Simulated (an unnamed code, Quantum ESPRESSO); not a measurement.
# STM maps of 2H-VSSe, 1 layer, part 3 of 5

Wanted: constant-height and constant-current maps of 2H-VSSe, 1 layer.

Quantum ESPRESSO 7.5; plane-wave DFT, LDA, GBRV ultrasoft pseudopotentials; geometry and cross-check by the unnamed code with PAW datasets.

So far. Step 2 (Relaxation with the unnamed code): The relaxation lowers the energy by 85 meV an atom. Step 4 (Potential by pp.x): The vacuum slopes by 20 meV/Å, alike on both sides: the field of the images of an uncorrected polar slab, so these levels are no clean work functions.

## Step 5: Non-self-consistent run on a denser mesh

An energy window needs more k-points and empty bands than the ground state, and tightly converged tails in the vacuum.

nscf.in reads:

```
&control
  prefix = 'nscf'
  outdir = './out'
  pseudo_dir = './pseudo'
  calculation = 'nscf'
/
&system
  ibrav = 0
  nat = 3
  ntyp = 3
  ecutwfc = 40
  ecutrho = 200
  occupations = 'smearing'
  smearing = 'gaussian'
  degauss = 0.01
  nbnd = 20
  nspin = 2
  starting_magnetization(2) = 0.17
/
&electrons
  conv_thr = 1e-09
  mixing_beta = 0.4
  electron_maxstep = 120
  mixing_mode = 'local-TF'
  diago_full_acc = .true.
/
ATOMIC_SPECIES
  Se  78.9710  se_lda_v1.uspp.F.UPF
  V   50.9415  v_lda_v1.4.uspp.F.UPF
  S   32.0600  s_lda_v1.4.uspp.F.UPF
CELL_PARAMETERS angstrom
  3.25000000000033 0.00000000000000 0.00000000000000
  -1.62500000000017 2.81458256229971 0.00000000000000
  0.00000000000000 0.00000000000000 19.36609278990000
ATOMIC_POSITIONS crystal
  Se  0.333333333333 0.666666666667 0.420216488717
  V   0.000000000000 -0.000000000000 0.506083780956
  S   0.333333333333 0.666666666667 0.579502939827
K_POINTS automatic
  24 24 1 0 0 0
```

Launch:

```sh
$ cp -r out/scf.save out/nscf.save
$ cp out/scf.xml out/nscf.xml
$ OMP_NUM_THREADS=1 mpirun -n 4 pw.x -nk 1 -in nscf.in > nscf.out
```

The program printed:

```text
[banner, memory and clock lines left out]
Program PWSCF v.7.5 starts
[citation notice left out]

[...]
Message from routine setup:
[...]
bravais-lattice index     =            0
     lattice parameter (alat)  =       6.1416  a.u.
     unit-cell volume          =    1195.4625 (a.u.)^3
     number of atoms/cell      =            3
     number of atomic types    =            3
     number of electrons       =        25.00
     number of Kohn-Sham states=           20
     kinetic-energy cutoff     =      40.0000  Ry
     charge density cutoff     =     200.0000  Ry
     Exchange-correlation=  SLA  PZ   NOGX NOGC
                           (   1   1   0   0   0   0   0)

[...]
PseudoPot. # 1 for Se read from file:
     ./pseudo/se_lda_v1.uspp.F.UPF
     Pseudo is Ultrasoft + core correction, Zval =  6.0
     Generated by new atomic code, or converted to UPF format
     Using radial grid of  877 points,  6 beta functions with:
                l(1) =   0
                l(2) =   0
                l(3) =   1
                l(4) =   1
                l(5) =   2
                l(6) =   2
     Q(r) pseudized with  8 coefficients,  rinner =    1.300   1.300   1.300
                                                       1.300   1.300

     PseudoPot. # 2 for V  read from file:
     ./pseudo/v_lda_v1.4.uspp.F.UPF
     Pseudo is Ultrasoft + core correction, Zval = 13.0
     Generated by new atomic code, or converted to UPF format
     Using radial grid of  853 points,  6 beta functions with:
                l(1) =   0
                l(2) =   0
                l(3) =   1
                l(4) =   1
                l(5) =   2
                l(6) =   2
     Q(r) pseudized with  8 coefficients,  rinner =    1.100   1.100   1.100
                                                       1.100   1.100

     PseudoPot. # 3 for S  read from file:
     ./pseudo/s_lda_v1.4.uspp.F.UPF
     Pseudo is Ultrasoft + core correction, Zval =  6.0
     Generated by new atomic code, or converted to UPF format
     Using radial grid of  907 points,  6 beta functions with:
                l(1) =   0
                l(2) =   0
                l(3) =   1
                l(4) =   1
                l(5) =   2
                l(6) =   2
     Q(r) pseudized with  8 coefficients,  rinner =    1.300   1.300   1.300
                                                       1.300   1.300

     atomic species   valence    mass     pseudopotential
     Se                6.00    78.97100     Se( 1.00)
     V                13.00    50.94150     V ( 1.00)
     S                 6.00    32.06000     S ( 1.00)

     Starting magnetic structure
     atomic species   magnetization
     Se              0.000
     V               0.170
     S               0.000

      6 Sym. Ops. (no inversion) found

[...]
number of k points=    61  Gaussian smearing, width (Ry)=  0.0100
[...]
Dense  grid:    57003 G-vectors     FFT dimensions: (  27,  27, 180)

     Smooth grid:    41031 G-vectors     FFT dimensions: (  25,  25, 150)

     Generating pointlists ...
     new r_m :   0.3182 (alat units)  1.9544 (a.u.) for type    1
     new r_m :   0.2988 (alat units)  1.8352 (a.u.) for type    2
     new r_m :   0.2988 (alat units)  1.8352 (a.u.) for type    3

     The potential is recalculated from file :
     ./out/nscf.save/charge-density

     negative rho (up, down):  7.090E-04 1.328E-03
     Starting wfcs are   18 randomized atomic wfcs +    2 random wfcs

     Band Structure Calculation
     Davidson diagonalization with overlap
     c_bands:  1 eigenvalues not converged
     c_bands:  1 eigenvalues not converged
     c_bands:  1 eigenvalues not converged

     ethr =  4.00E-12,  avg # of iterations = 93.8

     End of band structure calculation

     Number of k-points >= 100: set verbosity='high' to print the bands.

     the Fermi energy is    -1.3890 ev
     (compare with:    -1.3874 eV, computed in scf)

[...]
```

Hardware: 4 MPI ranks of Arm Neoverse V2, shared host.

Read from the output:

```
Fermi energy : -1.389 eV
```

Routines nest. By routine:

```tsv
routine	calls
PWSCF	1
electrons	1
c_bands	1
cegterg	620
h_psi	12190
vloc_psi	12190
fftw	321322
h_psi:calbec	12190
calbec	12190
cdiaghg	11570
add_vuspsi	12190
s_psi	12190
g_psi	11448
init_run	1
```

## Step 6: States from -1 to 0 eV

plot_num = 10 sums |ψ|² between emin and emax. In the Tersoff-Hamann picture the current is taken as proportional to this sum, best at low bias; filled states show at negative sample bias.

ildos0.in reads:

```
&inputpp
  prefix = 'nscf'
  outdir = './out'
  filplot = 'ildos0.dat'
  plot_num = 10
  emin = -2.389
  emax = -1.389
/
```

Launch:

```sh
$ OMP_NUM_THREADS=1 mpirun -n 4 pp.x -in ildos0.in > ildos0.out
```

The program printed:

```text
[banner, memory and clock lines left out]
Program POST-PROC v.7.5 starts

          URL

     ./out/nscf.save/

     IMPORTANT: XC functional enforced from input :
     Exchange-correlation= PZ
                           (   1   1   0   0   0   0   0)
     Any further DFT definition will be discarded
     Please, verify this is what you really want

     negative rho (up, down):  7.090E-04 1.328E-03

     Calling punch_plot, plot_num =  10
     Writing data to file  ildos0.dat
     Message from routine chdens:
     namelist plot not found or invalid, exiting
```

Read from the output:

```
corrugation, -1 to 0 eV, current set at 2.5 Å                                   : 0.7635 Å
decay constant κ of the states from -1 to 0 eV (the density falls as exp(−2κz)) : 1.405 Å⁻¹
```

Window -1 to 0 eV. Planar mean of the window's density against height over the top atom:

```tsv
height over the top atom (Å)	planar mean of the window's density (e/Å³)
1.50	0.00242
1.70	0.00139
1.90	7.9e-4
2.10	4.5e-4
2.30	2.6e-4
2.50	1.5e-4
2.70	8.3e-5
2.90	4.6e-5
3.10	2.6e-5
3.30	1.5e-5
3.50	8.8e-6
3.70	5.7e-6
3.90	3.5e-6
4.10	1.6e-6
4.30	2.4e-7
4.50	-3.3e-7
4.70	-7.4e-8
4.90	5.4e-7
```

Density over a1 and a2. Window -1 to 0 eV about the Fermi level; constant height, 2.5 Å over the top atom.

Ten even steps from '0' (0.58 × 1e-4 e/Å³) to '9' (3.10 × 1e-4 e/Å³):
```
000012234345565543432210000
000112334455665544332110000
001223445666766654432210000
011224456778877654422110000
122345567888887655432211001
123445678999987654432111011
233456788999887654332211112
344567889999887654432211122
334678999999987643321111112
345678999999876543222111222
455688999998865543221111223
456788988988765432211111223
466678888876664422111111224
455677777765544322112112234
455666666655443221111112234
444555555444322221111122223
334445444333222112112112223
343444434322211111011111222
333323333222111111111111222
222222222121112112112111212
121212122111111111111111122
111111111111111121111111111
000001111111112222111111111
000000011122222222222111000
000000112122223322221211000
000001122223344433222211000
000001123334444443332110000
```
Columns: a1 from 0 to 0.963; rows upwards: a2 from 0 to 0.963.

Tip height over the top atom over a1 and a2. Window -1 to 0 eV about the Fermi level; constant current, set by the mean density at 2.5 Å.

Values in Å, 12 rows by 16 columns, each cell a mean:
```
2.07 2.19 2.31 2.42 2.50 2.56 2.61 2.61 2.61 2.60 2.52 2.48 2.37 2.27 2.14 2.05
2.23 2.35 2.44 2.54 2.60 2.64 2.67 2.66 2.65 2.63 2.55 2.48 2.37 2.27 2.16 2.16
2.38 2.48 2.56 2.63 2.67 2.69 2.72 2.70 2.67 2.63 2.55 2.48 2.37 2.30 2.25 2.29
2.49 2.56 2.63 2.67 2.71 2.73 2.72 2.70 2.66 2.62 2.52 2.46 2.35 2.31 2.32 2.38
2.56 2.62 2.66 2.71 2.72 2.72 2.72 2.67 2.63 2.58 2.48 2.41 2.35 2.33 2.39 2.46
2.57 2.62 2.66 2.68 2.69 2.68 2.66 2.61 2.57 2.50 2.42 2.38 2.36 2.39 2.42 2.50
2.57 2.61 2.63 2.64 2.64 2.63 2.59 2.54 2.49 2.44 2.37 2.34 2.34 2.40 2.44 2.51
2.51 2.53 2.55 2.55 2.54 2.52 2.48 2.43 2.39 2.36 2.32 2.33 2.33 2.39 2.42 2.46
2.43 2.43 2.43 2.44 2.43 2.41 2.39 2.38 2.35 2.33 2.32 2.34 2.35 2.37 2.39 2.40
2.29 2.29 2.30 2.31 2.31 2.32 2.32 2.38 2.38 2.39 2.37 2.38 2.35 2.32 2.30 2.31
2.13 2.14 2.15 2.23 2.29 2.34 2.39 2.42 2.44 2.45 2.42 2.40 2.35 2.30 2.23 2.18
2.02 2.08 2.16 2.29 2.37 2.45 2.49 2.52 2.54 2.52 2.49 2.45 2.36 2.28 2.16 2.07
```
Columns: a1 from 0 to 0.963; rows upwards: a2 from 0 to 0.963.

Density of the states in the window in the ca plane at fractional y = 0.667, with atoms of Se and S within 0.2 Å of it.

Values in units of 1e-2 Å⁻³, 5 rows by 16 columns, each cell a mean:
```
0.0 0.0 0.0 0.0 0.0 0.1 0.5 1.7 3.7 5.2 1.0 0.3 0.0 0.0 0.0 0.0
0.0 0.0 0.0 0.0 0.0 0.1 1.4 4.5 4.1 3.6 2.0 0.8 0.1 0.0 0.0 0.0
0.0 0.0 0.0 0.0 0.0 0.3 3.8 5.9 2.9 2.2 4.5 3.8 0.2 0.0 0.0 0.0
0.0 0.0 0.0 0.0 0.0 0.4 4.0 8.9 2.0 2.1 4.6 4.8 0.3 0.0 0.0 0.0
0.0 0.0 0.0 0.0 0.0 0.2 2.3 6.5 4.2 2.8 3.2 1.5 0.1 0.0 0.0 0.0
```
Columns run along c (16.0 Å, from fractional 0.05 to 0.88 of the cell), rows up along a (3.3 Å). Atoms in or near the plane, at fractional coordinates: Se at (0.42, 0.33), S at (0.58, 0.33).

Shared out to the nearest atoms, the density of the states in the window has 54 % on V; its largest share on one atom is 54 % (V2), and it takes 2 of the 3 atoms to pass 80 %.

## Step 7: States from 0 to 1 eV

ildos1.in reads:

```
&inputpp
  prefix = 'nscf'
  outdir = './out'
  filplot = 'ildos1.dat'
  plot_num = 10
  emin = -1.389
  emax = -0.389
/
```

Launch:

```sh
$ OMP_NUM_THREADS=1 mpirun -n 4 pp.x -in ildos1.in > ildos1.out
```

Read from the output:

| Quantity | Value |
| --- | --- |
| corrugation, 0 to 1 eV, current set at 2.5 Å | 0.5399 Å |
| decay constant κ of the states from 0 to 1 eV (the density falls as exp(−2κz)) | 1.191 Å⁻¹ |

Window 0 to 1 eV. The planar mean of the window's density by height over the top atom:

```tsv
height over the top atom (Å)	planar mean of the window's density (e/Å³)
1.50	0.00205
1.70	0.00131
1.90	8.3e-4
2.10	5.2e-4
2.30	3.3e-4
2.50	2.1e-4
2.70	1.3e-4
2.90	7.9e-5
3.10	4.8e-5
3.30	3.0e-5
3.50	2.0e-5
3.70	1.3e-5
3.90	8.5e-6
4.10	4.5e-6
4.30	1.6e-6
4.50	2.7e-7
4.70	4.7e-7
4.90	1.3e-6
```

Density over a1 and a2. Window 0 to 1 eV about the Fermi level; constant height, 2.5 Å over the top atom.

Ten even steps from '0' (1.28 × 1e-4 e/Å³) to '9' (3.66 × 1e-4 e/Å³):
```
000012233234565432332210000
001123333445665443333211000
001223445566666554432210000
112223445678876544322211000
123335556778776555333211001
123445668888886654432111111
233445688999886544332221122
333556889999886553332211122
324567899899876542321211212
334677899998776433112111211
445688899988865442121111212
456687888878665432210101223
466677888776664322111111223
455666666665545322111112235
444555655544433221111112233
434545545434322211111112223
323445443232222112112112222
333433433311211111011111211
333323333212111111111111212
223223222121011112111101212
122222122211111111111111222
111111121111011111110111121
101011111111112222111111111
000000111222222222222211100
000000122111223322111221000
000001122212335332122211000
000011123334444443332111000
```
Columns: a1 from 0 to 0.963; rows upwards: a2 from 0 to 0.963.

Tip height over the top atom over a1 and a2. Window 0 to 1 eV about the Fermi level; constant current, set by the mean density at 2.5 Å.

Ten even steps from '_' (2.17 Å) to '@' (2.71 Å):
```
__::..------++++**++**##########**++**++++------..::__
::....----********%%############%%********----....::::
::------++******##%%%%%%##%%%%%%##******++------::____
::----++++****##%%%%%%%%%%%%%%%%##****++++----::::__::
::--********##%%%%%%@@@@@@%%%%%%##********--::--::::--
--++******##%%%%%%@@@@@@@@%%%%%%##******++------::----
==++****##%%%%%%%%@@@@@@%%%%%%%%##****++==--::----::--
******##%%%%%%%%@@@@@@@@%%%%%%%%##******==::::--::::==
**++%%%%%%%%@@@@@@@@@@@@@@%%%%%%%%++**++++--------++++
****##%%%%@@@@@@@@@@@@@@@@%%%%##****++++++------++++++
**####%%%%@@@@@@@@@@@@@@%%%%####**++================++
########%%@@@@%%%%@@@@%%########++++==============++++
**####%%%%%%%%%%%%%%%%%%####****++======----======++**
**####%%%%%%%%%%%%%%%%####******==--==------==--==****
######%%%%%%%%%%%%%%######****++++==--------==++++****
****%%############%%****++++==++++==------==++++==++++
**++**************++**++++==--====::----::====--==++++
********************++========------==------========++
**++****++****++**++++======----------------======++++
==++**++++**++====++++====--------::--------====++++==
----------------::----====------====------====----::--
::--------::--::::----==========++==========----::::--
::--..--::------------======--++++--======------------
::....::::::::--::--++========++========++--::--::::::
::::::____::--::::++++==++++****++++==++++::::--::____
____::__::------==++++++++******++++++++==------::__::
____::::::::--==********##****##********==--::::::::__
```
Columns: a1 from 0 to 0.963; rows upwards: a2 from 0 to 0.963.

## Step 8: Image for the window -0.3 to 0 eV

ildos2.in reads:

```
&inputpp
  prefix = 'nscf'
  outdir = './out'
  filplot = 'ildos2.dat'
  plot_num = 10
  emin = -1.689
  emax = -1.389
/
```

Launch:

```sh
$ OMP_NUM_THREADS=1 mpirun -n 4 pp.x -in ildos2.in > ildos2.out
```

This step gave:

| Quantity | Value |
| --- | --- |
| corrugation, -0.3 to 0 eV, current set at 2.5 Å | 0.8678 Å |
| decay constant κ of the states from -0.3 to 0 eV (the density falls as exp(−2κz)) | 1.425 Å⁻¹ |

Window -0.3 to 0 eV. Table of planar mean of the window's density by height over the top atom:

```tsv
height over the top atom (Å)	planar mean of the window's density (e/Å³)
1.50	8.9e-4
1.70	5.0e-4
1.90	2.8e-4
2.10	1.6e-4
2.30	9.1e-5
2.50	5.2e-5
2.70	2.9e-5
2.90	1.5e-5
3.10	8.2e-6
3.30	4.6e-6
3.50	3.2e-6
3.70	2.4e-6
3.90	1.6e-6
4.10	5.6e-7
4.30	-2.6e-7
4.50	-5.2e-7
4.70	-1.8e-7
4.90	3.9e-7
```

Tip height over the top atom over a1 and a2. Window -0.3 to 0 eV about the Fermi level; constant current, set by the mean density at 2.5 Å.

Ten even steps from '_' (1.89 Å) to '@' (2.76 Å):
```
____::::==++++**##**%%%%%%##%%%%%%**##**++++==::::____
__::----++########%%%%%%%%%%%%%%%%########++----::____
::::--++++######%%%%%%@@%%@@%%%%%%######++++--::::::::
::==++++**####%%%%%%@@%%%%@@%%%%%%####**++++==::::::::
==++########%%%%%%%%@@@@@@%%%%%%%%########++==::::::::
==++######%%%%%%%%@@@@@@@@%%%%%%%%######++============
++**####%%%%%%%%@@@@@@@@@@%%%%%%%%####**++============
######%%%%%%%%@@@@@@@@@@@@%%%%%%%%######++==========++
##**%%%%%%%%@@@@@@@@@@@@@@%%%%%%%%**##**++========++**
**%%%%%%@@@@@@@@@@@@@@@@@@@@%%%%%%********======******
##%%%%@@%%@@@@@@@@@@@@@@%%@@%%%%##**++++++====++++++**
%%%%%%%%%%@@@@@@@@@@@@%%%%%%%%%%****++++++++++++++****
####%%@@@@%%%%%%%%%%@@@@%%######****++++++++++++****##
##%%%%%%%%%%%%%%%%%%%%%%%%######**++++++++++++++**####
%%%%%%%%%%%%%%%%%%%%%%%%%%####****++++++++++++****####
##%%%%%%%%%%%%%%%%%%%%##**********++==++==++**********
****##############**********++++++==++++==++++++******
####################**++++++++++==++++++==++++++++++**
##**####**####**##****++++++++++++++++++++++++++++****
++++##++++##++++++++**++++++++++======++++++++++**++++
==++++++++++============++++++++++++++++++++==========
====----================++++++++**++++++++============
::::--::::::==========++++++++****++++++++==========::
::::::::::::========**++++**********++++**========::::
______::::::======++**++****####****++**++======::::::
______::::::====++********######********++====::::::__
::____::::====++####**##%%####%%##**####++====::::____
```
Columns: a1 from 0 to 0.963; rows upwards: a2 from 0 to 0.963.

## Step 9: Image for the window 0 to 2.2 eV

ildos3.in reads:

```
&inputpp
  prefix = 'nscf'
  outdir = './out'
  filplot = 'ildos3.dat'
  plot_num = 10
  emin = -1.389
  emax = 0.811
/
```

Launch:

```sh
$ OMP_NUM_THREADS=1 mpirun -n 4 pp.x -in ildos3.in > ildos3.out
```

Read from the output:

| Item | Value |
| --- | --- |
| corrugation, 0 to 2.2 eV, current set at 2.5 Å | 0.4202 Å |
| decay constant κ of the states from 0 to 2.2 eV (the density falls as exp(−2κz)) | 1.138 Å⁻¹ |

Window 0 to 2.2 eV. The planar mean of the window's density by height over the top atom:

```tsv
height over the top atom (Å)	planar mean of the window's density (e/Å³)
1.50	0.00485
1.70	0.00316
1.90	0.00205
2.10	0.00133
2.30	8.6e-4
2.50	5.5e-4
2.70	3.5e-4
2.90	2.2e-4
3.10	1.3e-4
3.30	8.5e-5
3.50	5.8e-5
3.70	4.1e-5
3.90	2.7e-5
4.10	1.4e-5
4.30	4.8e-6
4.50	5.5e-7
4.70	1.5e-6
4.90	4.6e-6
```

Tip height over the top atom over a1 and a2. Window 0 to 2.2 eV about the Fermi level; constant current, set by the mean density at 2.5 Å.

Ten even steps from '0' (2.26 Å) to '9' (2.68 Å):
```
222325555557777755555523222
223226655866776685566223222
232256667777777776665223222
222556667887788766655222232
256666667887887666666522222
456666888877888866665422222
455666888888888666554553355
655777888998887775565524255
658788889998888785655544555
556788789987887655445444544
676777788877776765444444445
677778888887777654444444445
677788888887776654443344456
676787887876766643343433466
676776867767666554333345566
658766667856554554444455455
555666665555443445445443445
655666655644443344344334444
656656656544444344443444445
456556545554433345433344555
452225455544434344343444555
222222252444443454344444252
233322234444443553444444322
222222232554444544445523222
222232255544456654445552232
222222255545566655455522222
022222446656666665664422222
```
Columns: a1 from 0 to 0.963; rows upwards: a2 from 0 to 0.963.

(Continued in part 4 of 5.)

[Logs are printed without paths, hosts, clocks, repeated set-up lines and the standing remarks that a program may print on its own settings, such as how far it seeks lower states.]

[Hosts, paths, dates, database ids (printed as entryN), source tags and the programs' standing remarks are cut or masked in the printed files.]

[Maps of the electrostatic potential energy from the unnamed code leave out the sawtooth potential of an applied field or a dipole correction, so their vacuum need not be flat; planar profiles and work functions include it.]
